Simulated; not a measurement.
# The blue phosphorene bilayer (AB) between two gates, part 2 of 2

Wanted: Fermi level and gate voltage of the blue phosphorene bilayer (AB) as it is charged.

Plane-wave DFT, PBE-D3(BJ), built-in PAW.

So far. Step 9 (Gated layer, added electrons -10×10¹³ per cm²): Against the uncharged case this takes -4.81 V.

## 12. Varying the input

Another changed input: it repeats the earlier run at 1 × 10¹³ added electrons per cm² with kpoints.mp_grid.grid from [90, 90, 1] to [18, 18, 1].

input.yaml

```yaml
crystal:
  lattice:
    - [3.257455887, 0.0, 0.0]
    - [-1.6287279435, 2.8210395498, 0.0]
    - [0.0, 0.0, 41.5249602803]
  atoms:
    - { symbol: P, position: [0.6666666667, 0.3333333333, 0.4298619404] }
    - { symbol: P, position: [0.3333333333, 0.6666666667, 0.4597904339] }
    - { symbol: P, position: [0.0, 0.0, 0.5402095661] }
    - { symbol: P, position: [0.6666666667, 0.3333333333, 0.5701380596] }
  periodic: [true, true, false]
  symmetry: { detect: true }
total_charge: -0.00919
kpoints:
  mp_grid: { grid: [18, 18, 1] }
  band_path:
    path: [[0, 0, 0], [0.5, 0, 0], [0.33333333, 0.33333333, 0], [0, 0, 0]]
    npoints: 16
hamiltonian:
  xc: pbe
  dispersion: d3bj
scf:
  occupations: { method: fermi_dirac, width: 0.02585 }
  convergence: { dr2_threshold: 1.0e-10 }
output:
  forces: true
  eigenvalues: true
  write_potential: true
  write_density: true
  volumetric_format: npy
external_charges:
  - { charge: 0, barrier: 10, axis: 3, height: 28.175, sigma: 0.25 }
  - { charge: 0.004595, axis: 3, height: 29.675, sigma: 0.5 }
  - { charge: 0, barrier: 10, axis: 3, height: 13.35, sigma: 0.25 }
  - { charge: 0.004595, axis: 3, height: 11.85, sigma: 0.5 }
```

Run with:

```
dft run input.yaml --threads 4 --pin off --max-ram 12288MiB --backend cpu --events-out ev --progress --plain --runs-dir out
```

The job ended after 12 s (4 threads of Arm Neoverse V1, shared host; peak memory 0.79 GiB; 45 s of CPU time).

| quantity | this run | earlier run | difference |
| --- | --- | --- | --- |
| potential beyond the upper barrier and gate, less the barrier, from the Fermi level (eV) | 4.057 | 4.043 | 0.015 |

It moves by +0.0148 eV.

The change shows in the results, which are not taken further.

## 13. Varying the input

Another changed input: it repeats the earlier run at 1 × 10¹³ added electrons per cm² with kpoints.mp_grid.grid from [90, 90, 1] to [30, 30, 1].

input.yaml, as its differences from that of step 12:

```diff
@@ -14,3 +14,3 @@
 kpoints:
-  mp_grid: { grid: [18, 18, 1] }
+  mp_grid: { grid: [30, 30, 1] }
   band_path:
```

Wall time 24 s (4 threads); peak memory 1 GiB; 93 s of CPU time.

```csv
quantity,this run,earlier run,difference
"potential beyond the upper barrier and gate, less the barrier, from the Fermi level (eV)",4.046,4.043,0.0028
```

Nothing in the table moves by 0.01 in its unit.

The change did no harm here.

## 14. The same run with other settings: accuracy = "high" and basis.ecutwfc = "800 eV"

Another changed input: it repeats the earlier run at 1 × 10¹³ added electrons per cm² with accuracy to high and basis.ecutwfc to 800 eV.

input.yaml, as its differences from that of step 13:

```diff
@@ -14,3 +14,3 @@
 kpoints:
-  mp_grid: { grid: [30, 30, 1] }
+  mp_grid: { grid: [90, 90, 1] }
   band_path:
@@ -35 +35,4 @@
   - { charge: 0.004595, axis: 3, height: 11.85, sigma: 0.5 }
+accuracy: high
+basis:
+  ecutwfc: "800 eV"
```

Run time: 8.3 min. Hardware: 4 threads; peak memory 10 GiB; 33 min of CPU time.

Numbers from this step:

- energy at zero smearing: -3023.6847 eV
- potential beyond the upper barrier and gate, less the barrier, from the Fermi level: 4.043 eV

Electronic bands along the path, in eV, zero at the Fermi level:

```
  point  band 7  band 8  band 9  band 10  band 11  band 12  band 13  band 14
      Γ   -1.77   -1.77   -1.77    -1.32     2.21     2.21     2.22     2.30
halfway   -3.16   -3.12   -2.28    -1.27     0.55     0.69     3.09     3.55
      M   -3.99   -3.95   -3.43    -2.79     0.22     0.41     1.20     2.37
halfway   -4.32   -4.29   -3.28    -2.79     0.84     1.63     2.44     2.59
      K   -3.56   -3.53   -3.53    -3.37     0.42     0.42     3.13     3.81
halfway   -4.48   -4.44   -2.16    -1.29     1.62     2.12     2.52     2.64
      Γ   -1.77   -1.77   -1.77    -1.32     2.21     2.21     2.22     2.30
```

| quantity | this run | earlier run | difference |
| --- | --- | --- | --- |
| potential beyond the upper barrier and gate, less the barrier, from the Fermi level (eV) | 4.043 | 4.043 | 0 |

Nothing in the table moves by 0.01 in its unit. The run took 10 SCF cycles against 11.

No band crosses the Fermi level on this path.

## 15. A changed input: basis.ecutwfc = "500 eV"

Another changed input: it repeats the earlier run at 1 × 10¹³ added electrons per cm² with basis.ecutwfc to 500 eV.

input.yaml, as its differences from that of step 14:

```diff
@@ -35,4 +35,3 @@
   - { charge: 0.004595, axis: 3, height: 11.85, sigma: 0.5 }
-accuracy: high
 basis:
-  ecutwfc: "800 eV"
+  ecutwfc: "500 eV"
```

The job ended after 3.7 min (4 threads; peak memory 5.1 GiB; 15 min of CPU time).

This step gave:

- energy at zero smearing: -3023.6837 eV

Electronic bands along the path, in eV, zero at the Fermi level:

| point | band 7 | band 8 | band 9 | band 10 | band 11 | band 12 | band 13 | band 14 |
| --- | --- | --- | --- | --- | --- | --- | --- | --- |
| Γ | -1.77 | -1.77 | -1.77 | -1.32 | 2.21 | 2.21 | 2.22 | 2.30 |
| halfway | -3.16 | -3.12 | -2.28 | -1.27 | 0.55 | 0.69 | 3.09 | 3.55 |
| M | -3.99 | -3.95 | -3.43 | -2.79 | 0.22 | 0.41 | 1.20 | 2.37 |
| halfway | -4.32 | -4.29 | -3.28 | -2.79 | 0.84 | 1.63 | 2.44 | 2.59 |
| K | -3.56 | -3.53 | -3.53 | -3.37 | 0.42 | 0.42 | 3.13 | 3.81 |
| halfway | -4.48 | -4.44 | -2.16 | -1.29 | 1.62 | 2.12 | 2.52 | 2.64 |
| Γ | -1.77 | -1.77 | -1.77 | -1.32 | 2.21 | 2.21 | 2.22 | 2.30 |

```
                                                                                quantity  this run  earlier run  difference
potential beyond the upper barrier and gate, less the barrier, from the Fermi level (eV)     4.043        4.043           0
```

Nothing in the table moves by 0.01 in its unit. The run took 10 SCF cycles against 11.

No band crosses the Fermi level on this path.

## 16. Summary of results

| Property | Result |
| --- | --- |
| gap with uncharged gates | 1.16 eV |
| gate voltage at 10×10¹³ holes per cm² | -4.81 V |
| gate voltage at 10×10¹³ electrons per cm² | +4.88 V |
| total capacitance near 6.5×10¹³ holes per cm² | 3.74 µF/cm² |

In words: Putting 10×10¹³ holes per cm² on the layer takes -4.81 V on the gates; how far the Fermi level moves against the bands is taken for single layers without spin and with an even electron count alone. Between the first holes and the first electrons the voltage runs over 1.92 V: the drop across the plates for that charge, plus the way of the Fermi level through the region of the 1.16 eV gap. The zero of the voltage lies where the smearing puts the uncharged Fermi level. Plates 6 Å apart on both sides would give 2.95 µF/cm² in vacuum; the computed total runs from 1.7 to 3.74 µF/cm². A value over that of the plates means that the screening charge has its centre outside the outer atoms; a low density of states works the other way. Few carriers sample few k-points, so the slopes at the lowest densities depend on the mesh and on the temperature. The gates are charged sheets behind model barriers, not atoms.

[Logs are printed without paths, hosts, clocks, repeated set-up lines and the standing remarks that a program may print on its own settings, such as how far it seeks lower states.]

[Hosts, paths, dates, database ids (printed as entryN), source tags and the programs' standing remarks are cut or masked in the printed files.]

[Maps of the electrostatic potential energy from the program leave out the sawtooth potential of an applied field or a dipole correction, so their vacuum need not be flat; planar profiles and work functions include it.]
